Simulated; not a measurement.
# I(V) of V(100) / 5.0 Å / 2 layers Mo(100) / 4.5 Å / V(100)

Does scattering inside the middle film matter for V(100) / 5.0 Å / 2 layers Mo(100) / 4.5 Å / V(100)?

Method: plane-wave DFT, PBE, PAW files; density and current solved under bias between two reservoirs (Landauer), atoms on ideal sites; PAW set soft_1.

## Step 1: Set-up

The cell holds 34 atoms: 32 V and 2 Mo. Cell: a = 3.026 Å, b = 3.026 Å, c = 70.592 Å, α = 90.0°, β = 90.0°, γ = 90.0°. It derives from V and Mo. Regions: left lead, 16 atoms (16 V); right lead, 16 atoms (16 V); film, 2 atoms (2 Mo). Vacuum lies along c.

## Step 2: With a voltage probe of 25 meV

The density is solved on a 6×6 mesh with one point along the slab's normal, since vacuum closes the cell; the transmission takes a finer 12×12 mesh, because tunnelling weighs small parts of the zone. The current is taken at 300 K, and the energy step of 0.036 eV resolves that Fermi function; the density is filled with the wider smearing of 0.1 eV, which the coarser mesh needs. The outer part of each lead acts as a reservoir. The middle film gets a voltage probe: a level width of 0.025 eV and a Fermi level of its own, at which no net current enters it.

Input file input.yaml:

```yaml
crystal:
  lattice:
    - [3.026, 0.0, 0.0]
    - [0.0, 3.026, 0.0]
    - [0.0, 0.0, 70.5918543368]
  atoms:
    - { symbol: V, position: [0.0, 0.0, 0.0991615827] }
    - { symbol: V, position: [0.5, 0.5, 0.1205946505] }
    - { symbol: V, position: [0.0, 0.0, 0.1420277183] }
    - { symbol: V, position: [0.5, 0.5, 0.1634607861] }
    - { symbol: V, position: [0.0, 0.0, 0.1848938539] }
    - { symbol: V, position: [0.5, 0.5, 0.2063269217] }
    - { symbol: V, position: [0.0, 0.0, 0.2277599895] }
    - { symbol: V, position: [0.5, 0.5, 0.2491930573] }
    - { symbol: V, position: [0.0, 0.0, 0.2706261251] }
    - { symbol: V, position: [0.5, 0.5, 0.2920591929] }
    - { symbol: V, position: [0.0, 0.0, 0.3134922607] }
    - { symbol: V, position: [0.5, 0.5, 0.3349253285] }
    - { symbol: V, position: [0.0, 0.0, 0.3563583963] }
    - { symbol: V, position: [0.5, 0.5, 0.3777914641] }
    - { symbol: V, position: [0.0, 0.0, 0.3992245318] }
    - { symbol: V, position: [0.5, 0.5, 0.4206575996] }
    - { symbol: Mo, position: [0.0, 0.0, 0.4914873016] }
    - { symbol: Mo, position: [0.5, 0.5, 0.5155956686] }
    - { symbol: V, position: [0.5, 0.5, 0.5793424004] }
    - { symbol: V, position: [0.0, 0.0, 0.6007754682] }
    - { symbol: V, position: [0.5, 0.5, 0.6222085359] }
    - { symbol: V, position: [0.0, 0.0, 0.6436416037] }
    - { symbol: V, position: [0.5, 0.5, 0.6650746715] }
    - { symbol: V, position: [0.0, 0.0, 0.6865077393] }
    - { symbol: V, position: [0.5, 0.5, 0.7079408071] }
    - { symbol: V, position: [0.0, 0.0, 0.7293738749] }
    - { symbol: V, position: [0.5, 0.5, 0.7508069427] }
    - { symbol: V, position: [0.0, 0.0, 0.7722400105] }
    - { symbol: V, position: [0.5, 0.5, 0.7936730783] }
    - { symbol: V, position: [0.0, 0.0, 0.8151061461] }
    - { symbol: V, position: [0.5, 0.5, 0.8365392139] }
    - { symbol: V, position: [0.0, 0.0, 0.8579722817] }
    - { symbol: V, position: [0.5, 0.5, 0.8794053495] }
    - { symbol: V, position: [0.0, 0.0, 0.9008384173] }
kpoints:
  mp_grid: { grid: [6, 6, 1] }
hamiltonian:
  xc: pbe
  pseudopotentials: { kind: paw, paw: { folder: soft_1 } }
scf:
  occupations: { method: fermi_dirac, width: 0.1 }
  max_iter: 80
output:
  current_voltage:
    leads: [[7, 9], [25, 27]]
    bias: [0.5]
    kmesh: [12, 12]
    de: 0.036
    electrode_ends: [15, 18]
    voltage_probe: { sites: [16, 17], broadening: 0.025 }
  write_potential: true
  write_density: true
  volumetric_format: npy
```

Command:

```
dft run input.yaml --threads 4 --pin off --max-ram 15360MiB --backend cpu --events-out ev --progress --plain --runs-dir out
```

Numbers of over 12 decimals in the logs are rounded to 6 here.

What it wrote:

```text
Engine: dft, aarch64-unknown-linux-gnu
Pseudopotentials: kind: paw
Pseudopotential: V, paw, valence charge 13, recommended cutoff 420 eV (normal), soft_1/V.paw
Pseudopotential: Mo, paw, valence charge 14, recommended cutoff 420 eV (normal), soft_1/Mo.paw
Functional definition: PBE
  parameter kappa = 0.804
  parameter beta = 0.066725
  exchange = pbe_x(kappa = kappa, mu = beta*pi^2/3)
  correlation = pbe_c(beta = beta)
Crystal: 34 atoms, lattice volume = 646.387 Å³
Basis set: ecut = 420 eV, 12459 PW (Γ)
Bands: 267, of which v1, the nominal top of the filled ones, is band 222 counted from 1 (221 counted from 0)
Symmetry: 8 space group operations
Space group: P4mm (ITA 99), of the structure as read, at distance tolerance 8.6e-5 Å
k-points: 10 of 36
Non-local potential: V, projectors of the file, l = 0: 3, l = 1: 2, l = 2: 3, l = 3: 1
Non-local potential: Mo, projectors of the file, l = 0: 3, l = 1: 2, l = 2: 2, l = 3: 1
PAW form: soft (Blöchl's): semilocal exchange-correlation on the pseudo side does not see the compensation charge
PAW one-centre angular grid: V, 590 points (default); XC on 64 Gauss nodes
PAW one-centre angular grid: Mo, 590 points (default); XC on 64 Gauss nodes
Initial wavefunctions: pseudopotential atomic-orbital guess
Functional: x = pbe(κ = 0.804, μ = 0.219515), c = pbe(β = 0.066725)
SCF iter   1: F=—  HF=-103148.879840 eV  |F-HF|=—  |Δ(HF+E_count)|=         —  Δρ=1.28e-1  dr2=8.90e3  ethr=3.10e-3  ⟨swp⟩=8.7  Hψ=10983  notcnv=0
preconditioner: auto → LDOS  [metal: Δε(μ)=0.038 eV  Ē_g=3.504 eV  σ=0.100 eV  W_gap=0.09  n_scr=188 (ndim 8)  ℏωp=19.2 eV  f_vac=0.198  D(μ)=28.52/eV (n_scr^D=234)  β→1.0]
SCF iter   2: F=—  HF=-103196.133712 eV  |F-HF|=—  |Δ(HF+E_count)|=    4.73e1  Δρ=3.03e-1  dr2=1.59e4  ethr=3.10e-3  ⟨swp⟩=21.2  Hψ=43231  notcnv=1  defer=12
SCF iter   3: F=—  HF=-103123.041317 eV  |F-HF|=—  |Δ(HF+E_count)|=    7.31e1  Δρ=1.67e-1  dr2=5.76e3  ethr=3.10e-3  ⟨swp⟩=10.6  Hψ=11640  notcnv=0  defer=9
SCF iter   4: F=—  HF=-103104.281956 eV  |F-HF|=—  |Δ(HF+E_count)|=    1.88e1  Δρ=4.97e-2  dr2=6.69e2  ethr=3.10e-3  ⟨swp⟩=16.7  Hψ=15524  notcnv=0  defer=13
SCF iter   5: F=—  HF=-103101.470566 eV  |F-HF|=—  |Δ(HF+E_count)|=    2.81e0  Δρ=3.53e-2  dr2=1.99e2  ethr=3.10e-3  ⟨swp⟩=5.1  Hψ=3654  notcnv=1  defer=18
SCF iter   6: F=—  HF=-103100.554628 eV  |F-HF|=—  |Δ(HF+E_count)|=   9.16e-1  Δρ=1.48e-2  dr2=2.29e1  ethr=3.10e-3  ⟨swp⟩=4.5  Hψ=3656  notcnv=0  defer=17
SCF iter   7: F=—  HF=-103100.377476 eV  |F-HF|=—  |Δ(HF+E_count)|=   1.77e-1  Δρ=2.98e-3  dr2=2.14e0  ethr=3.10e-3  ⟨swp⟩=4.3  Hψ=3843  notcnv=0  defer=2
SCF iter   8: F=—  HF=-103100.384736 eV  |F-HF|=—  |Δ(HF+E_count)|=   7.26e-3  Δρ=5.84e-3  dr2=3.66e0  ethr=4.82e-4  ⟨swp⟩=5.5  Hψ=5530  notcnv=0  defer=14
SCF iter   9: F=—  HF=-103100.354844 eV  |F-HF|=—  |Δ(HF+E_count)|=   2.99e-2  Δρ=9.66e-4  dr2=1.96e-1  ethr=4.82e-4  ⟨swp⟩=2.1  Hψ=2936  notcnv=0  defer=4
SCF iter  10: F=—  HF=-103100.338652 eV  |F-HF|=—  |Δ(HF+E_count)|=   1.62e-2  Δρ=6.96e-4  dr2=1.30e-1  ethr=4.41e-5  ⟨swp⟩=2.9  Hψ=3656  notcnv=0  defer=2
SCF iter  11: F=—  HF=-103100.320830 eV  |F-HF|=—  |Δ(HF+E_count)|=   1.78e-2  Δρ=4.78e-4  dr2=1.01e-1  ethr=2.94e-5  ⟨swp⟩=2.0  Hψ=3092  notcnv=0
SCF iter  12: F=—  HF=-103100.313819 eV  |F-HF|=—  |Δ(HF+E_count)|=   7.01e-3  Δρ=6.50e-4  dr2=6.22e-2  ethr=2.26e-5  ⟨swp⟩=1.9  Hψ=3058  notcnv=0
SCF iter  13: F=—  HF=-103100.308947 eV  |F-HF|=—  |Δ(HF+E_count)|=   4.87e-3  Δρ=2.86e-4  dr2=2.02e-3  ethr=1.40e-5  ⟨swp⟩=2.2  Hψ=3137  notcnv=0
SCF iter  14: F=—  HF=-103100.308827 eV  |F-HF|=—  |Δ(HF+E_count)|=   1.20e-4  Δρ=1.28e-4  dr2=9.07e-4  ethr=4.54e-7  ⟨swp⟩=2.4  Hψ=3822  notcnv=0
SCF iter  15: F=—  HF=-103100.308858 eV  |F-HF|=—  |Δ(HF+E_count)|=   3.06e-5  Δρ=3.92e-5  dr2=1.76e-5  ethr=2.04e-7  ⟨swp⟩=1.8  Hψ=3074  notcnv=0
SCF iter  16: F=—  HF=-103100.309205 eV  |F-HF|=—  |Δ(HF+E_count)|=   3.47e-4  Δρ=1.02e-5  dr2=1.42e-6  ethr=3.96e-9  ⟨swp⟩=3.4  Hψ=4311  notcnv=0
SCF iter  17: F=—  HF=-103100.309205 eV  |F-HF|=—  |Δ(HF+E_count)|=   4.57e-7  Δρ=6.71e-6  dr2=1.12e-6  ethr=3.19e-10  ⟨swp⟩=3.0  Hψ=4386  notcnv=0
SCF iter  18: F=-103100.309205 eV  HF=-103100.309205 eV  |F-HF|=8.22e-9  |Δ(HF+E_count)|=   5.98e-8  Δρ=1.47e-6  dr2=6.28e-8  ethr=2.25e-11  ⟨swp⟩=25.7  Hψ=14579  notcnv=0
SCF 1 converged in 18 iterations: F = -103100.309205 eV  dr2 = 6.28e-8
  greatest PAW one-centre occupation: 1.000 electrons in one spin orbital (limit 2), on the V atom at site 19 (counted from 0), in its partial waves of l = 0
bias +0 V, iteration  1: dr2 2.52e-1 eV, mean Fermi level 11.1375 eV
bias +0 V, iteration  2: dr2 2.98e-3 eV, mean Fermi level 11.1384 eV
bias +0 V, iteration  3: dr2 1.02e-3 eV, mean Fermi level 11.1370 eV
bias +0 V, iteration  4: dr2 1.48e-4 eV, mean Fermi level 11.1379 eV
bias +0 V, iteration  5: dr2 2.93e-5 eV, mean Fermi level 11.1379 eV
bias +0 V, iteration  6: dr2 4.19e-6 eV, mean Fermi level 11.1380 eV
bias +0 V, iteration  7: dr2 5.45e-8 eV, mean Fermi level 11.1380 eV
transmission: 110 of 1092 steps passed
transmission: 219 of 1092 steps passed
[...]
transmission: 1092 of 1092 steps passed
bias +0.5 V, iteration  1: dr2 4.12e3 eV, mean Fermi level 11.1656 eV
bias +0.5 V, iteration  2: dr2 6.48e2 eV, mean Fermi level 11.1537 eV
bias +0.5 V, iteration  3: dr2 1.39e2 eV, mean Fermi level 11.1409 eV
bias +0.5 V, iteration  4: dr2 4.24e-1 eV, mean Fermi level 11.1461 eV
bias +0.5 V, iteration  5: dr2 2.77e-2 eV, mean Fermi level 11.1472 eV
bias +0.5 V, iteration  6: dr2 1.70e-3 eV, mean Fermi level 11.1472 eV
bias +0.5 V, iteration  7: dr2 1.08e-4 eV, mean Fermi level 11.1472 eV
bias +0.5 V, iteration  8: dr2 1.67e-5 eV, mean Fermi level 11.1469 eV
bias +0.5 V, iteration  9: dr2 1.67e-6 eV, mean Fermi level 11.1470 eV
bias +0.5 V, iteration 10: dr2 4.92e-7 eV, mean Fermi level 11.1469 eV
bias +0.5 V, iteration 11: dr2 4.74e-8 eV, mean Fermi level 11.1469 eV
transmission: 110 of 1092 steps passed
transmission: 219 of 1092 steps passed
[...]
transmission: 1092 of 1092 steps passed
bias +0.5 V, iteration  1: dr2 1.36e0 eV, mean Fermi level 11.1504 eV
bias +0.5 V, iteration  2: dr2 1.23e-1 eV, mean Fermi level 11.1512 eV
bias +0.5 V, iteration  3: dr2 7.41e-3 eV, mean Fermi level 11.1514 eV
bias +0.5 V, iteration  4: dr2 1.83e-4 eV, mean Fermi level 11.1515 eV
bias +0.5 V, iteration  5: dr2 1.20e-5 eV, mean Fermi level 11.1515 eV
bias +0.5 V, iteration  6: dr2 4.30e-6 eV, mean Fermi level 11.1515 eV
bias +0.5 V, iteration  7: dr2 4.90e-7 eV, mean Fermi level 11.1515 eV
bias +0.5 V, iteration  8: dr2 5.86e-8 eV, mean Fermi level 11.1515 eV
transmission: 110 of 1092 steps passed
transmission: 219 of 1092 steps passed
[...]
transmission: 1092 of 1092 steps passed
bias +0.5 V, iteration  1: dr2 2.42e-1 eV, mean Fermi level 11.1500 eV
bias +0.5 V, iteration  2: dr2 4.09e-2 eV, mean Fermi level 11.1496 eV
bias +0.5 V, iteration  3: dr2 2.47e-4 eV, mean Fermi level 11.1494 eV
bias +0.5 V, iteration  4: dr2 1.16e-5 eV, mean Fermi level 11.1494 eV
bias +0.5 V, iteration  5: dr2 1.83e-6 eV, mean Fermi level 11.1494 eV
bias +0.5 V, iteration  6: dr2 6.24e-7 eV, mean Fermi level 11.1494 eV
bias +0.5 V, iteration  7: dr2 8.91e-8 eV, mean Fermi level 11.1494 eV
transmission: 110 of 1092 steps passed
transmission: 219 of 1092 steps passed
[...]
transmission: 1092 of 1092 steps passed
WARN: The output density's exchange-correlation potential varies sharply where the density is thin. Do not read a vacuum level from v_tot or v_xc, or from such a field of the output density. On a cell that repeats whose density bears no net charge and no dipole along the vacuum's axis use v_es (v_loc + v_h of the components); under efield.dipole_correction with no amplitude use v_es + v_field, which holds any externa [...]
SCF converged after 18 iterations
Free energy (F): -103100.309205 eV
Harris-Foulkes:  -103100.309205 eV  (|F-HF|=8.22e-9)
Internal energy: -103098.396652 eV  (E = F + TS)
E sigma→0 (E₀):  -103099.352928 eV
Entropy (-TS):   -1.912554 eV (-56.252 meV/atom)
Fermi energy:    11.134385 eV
--- Per-component energies (eV) ---
  E_band       = -7271.705955
  E_kinetic    = 10256.607035
  E_local      = -544403.772202  (includes V_loc(G=0)·N_el)
  E_nonlocal   = 2903.806384
  E_hartree    = 268064.780802
  E_xc         = -4012.331258
  E_vxc        = -5067.364325  (∫ρ·V_xc dr)
  E_paw        = -42427.186180  (= ΣΔE_a)
  E_vpaw       = -7090.719788  (= ΣTr[D̂ρ^β])
  E_aug_tail   = 0.032235  (compensation charges beyond the density's cutoff)
  E_ewald      = 206519.666533
  E_smearing   = -1.912554  (= −TS)
  E_closure    = -0.000000  (closes the sum)
  Σ components = -103100.309205   (vs F -103100.309205, Δ=0.00e0)
--- Band table (eV; the first three rows and the last of 10) ---
  k-point 0: bands = [... 218 lower, 11.5367, 11.5369, 11.5504, 11.5504, 11.5504, 11.5504, 11.5757, 11.5758, ... 41 higher]
  k-point 1: bands = [... 218 lower, 11.3085, 11.3103, 11.4029, 11.4045, 11.4489, 11.4492, 11.4754, 11.4769, ... 41 higher]
  k-point 2: bands = [... 218 lower, 11.2160, 11.2185, 11.2190, 11.3315, 11.3330, 11.3557, 11.3563, 11.3579, ... 41 higher]
  k-point 9: bands = [... 218 lower, 11.0289, 11.0289, 11.4554, 11.4554, 11.4560, 11.4560, 11.9149, 11.9149, ... 41 higher]
--- Current–voltage curve ---
  leads      : [7, 9] from 7.00 to 29.69 and [25, 27] from 40.90 to 63.59 Å, reservoirs outside 21.44 and 49.15
  electrodes : end at 29.69 and 40.90 Å
  density    : 538 bands, filled at a thermal energy of 1.000e-1 eV; current at 300 K
  bias (V)   current (A)   every other point   every other energy   edges, levels   drop (V)   electrons moved   misfit (meV)   iterations
        +0      0.0000e0            0.0000e0             0.0000e0        0.0000e0     +0.000            0.00e0           37.3   7
      +0.5     1.8007e-6           1.0011e-6            1.7963e-6       1.7694e-8     +0.492           4.93e-3           37.7   26
  At 0 V the conductance is 5.7995e-6 S, 6.3336e13 S/m².
```

Elapsed: 32 min, on 4 threads of Arm Neoverse V1, shared host; peak memory 7.5 GiB; 2 h of CPU time.

This run has no spin polarisation, although V can carry a moment.

Numbers from this step:

| Item | Value |
| --- | --- |
| free energy | -103100.3092 eV |
| energy at zero smearing | -103099.3529 eV |
| Fermi energy | 11.13 eV |
| conductance at 0 V | 6.33e13 S/m² |
| conductance at 0 V per cell | 0.07485 G₀ |
| current at 0.5 V | 1.80e-6 A |
| voltage drop at 0.5 V | 0.4922 V |
| cell area | 9.157 Å² |
| I/V at the lowest positive bias, per cell | 0.04648 G₀ |

Cell area 9.157 Å². Table of current through one cell, I by bias:

| bias (V) | current through one cell, I (μA) |
| --- | --- |
| 0.000 | 0 |
| 0.500 | 1.80 |

Curves for up to five of the biases; the window between the two Fermi levels is ±V/2. Transmission per spin, zone mean against energy, zero at the mean Fermi level; read off at these points:

| energy (eV) | 0 V | 0.5 V |
| --- | --- | --- |
| -0.540 | - | 0.0173 |
| -0.504 | - | 0.0135 |
| -0.468 | - | 0.00881 |
| -0.432 | - | 0.0106 |
| -0.396 | - | 0.0140 |
| -0.360 | - | 0.0170 |
| -0.324 | - | 0.0266 |
| -0.288 | 0.0335 | 0.0434 |
| -0.252 | 0.0402 | 0.0618 |
| -0.216 | 0.0399 | 0.0337 |
| -0.180 | 0.0342 | 0.0425 |
| -0.144 | 0.0524 | 0.0330 |
| -0.108 | 0.0703 | 0.0233 |
| -0.072 | 0.0645 | 0.0149 |
| -0.036 | 0.0510 | 0.0188 |
| 0.000 | 0.0423 | 0.0167 |
| 0.036 | 0.0369 | 0.0119 |
| 0.072 | 0.0360 | 0.00913 |
| 0.108 | 0.0303 | 0.0146 |
| 0.144 | 0.0245 | 0.0184 |
| 0.180 | 0.0188 | 0.0138 |
| 0.216 | 0.0354 | 0.0123 |
| 0.252 | 0.0154 | 0.00961 |
| 0.288 | 0.0223 | 0.00782 |
| 0.324 | - | 0.00889 |
| 0.360 | - | 0.00883 |
| 0.396 | - | 0.0109 |
| 0.432 | - | 0.0303 |
| 0.468 | - | 0.0155 |
| 0.504 | - | 0.0108 |
| 0.540 | - | 0.00815 |

Open channels of the leads at 0 V, zone mean against energy, zero at the Fermi level:

| energy (eV) | channels left | channels right |
| --- | --- | --- |
| -0.288 | 2.66 | 2.66 |
| -0.252 | 2.88 | 2.88 |
| -0.216 | 3.02 | 2.97 |
| -0.180 | 2.97 | 2.97 |
| -0.144 | 2.97 | 2.97 |
| -0.108 | 2.69 | 2.69 |
| -0.072 | 2.52 | 2.52 |
| -0.036 | 2.47 | 2.47 |
| 0.000 | 2.41 | 2.41 |
| 0.036 | 2.35 | 2.35 |
| 0.072 | 2.35 | 2.35 |
| 0.108 | 2.27 | 2.27 |
| 0.144 | 2.27 | 2.27 |
| 0.180 | 2.19 | 2.19 |
| 0.216 | 1.94 | 1.94 |
| 0.252 | 1.88 | 1.88 |
| 0.288 | 1.69 | 1.69 |

The Hartree potential energy less that at 0 V, planar mean, 0.5 V by z:

| z (Å) | Hartree potential energy less that at 0 V, planar mean, 0.5 V (eV) |
| --- | --- |
| 0.0 | 0.0108 |
| 2.5 | 0.142 |
| 5.0 | 0.257 |
| 7.5 | 0.261 |
| 10.0 | 0.261 |
| 12.5 | 0.261 |
| 15.0 | 0.261 |
| 17.5 | 0.258 |
| 20.0 | 0.257 |
| 22.5 | 0.257 |
| 25.0 | 0.259 |
| 27.5 | 0.250 |
| 30.0 | 0.244 |
| 32.5 | 0.107 |
| 35.0 | -0.151 |
| 37.5 | -0.164 |
| 40.0 | -0.219 |
| 42.5 | -0.228 |
| 45.0 | -0.236 |
| 47.5 | -0.236 |
| 50.0 | -0.237 |
| 52.5 | -0.237 |
| 55.0 | -0.238 |
| 57.5 | -0.238 |
| 60.0 | -0.239 |
| 62.5 | -0.239 |
| 65.0 | -0.245 |
| 67.5 | -0.151 |
| 70.0 | -0.0204 |

The biased cycles converged, and the potential of a lead differs from one period to the next by at most 38 meV, within some hundredths of an eV as wanted.

By hand: at 0.5 V the transmission averages 0.0202 per spin between −V/2 and V/2, so I ≈ G0 T V = 7.748×10⁻⁵ S × 0.0202 × 0.5 V = 7.8e-7 A, against 1.8e-6 A from the program's sum. The listed transmission is the coherent part alone; the rest of the current passes by way of the voltage probe.

(Continued in part 2 of 2.)

[Logs are printed without paths, hosts, clocks, repeated set-up lines and the standing remarks that a program may print on its own settings, such as how far it seeks lower states.]

[Hosts, paths, dates, database ids (printed as entryN), source tags and the programs' standing remarks are cut or masked in the printed files.]
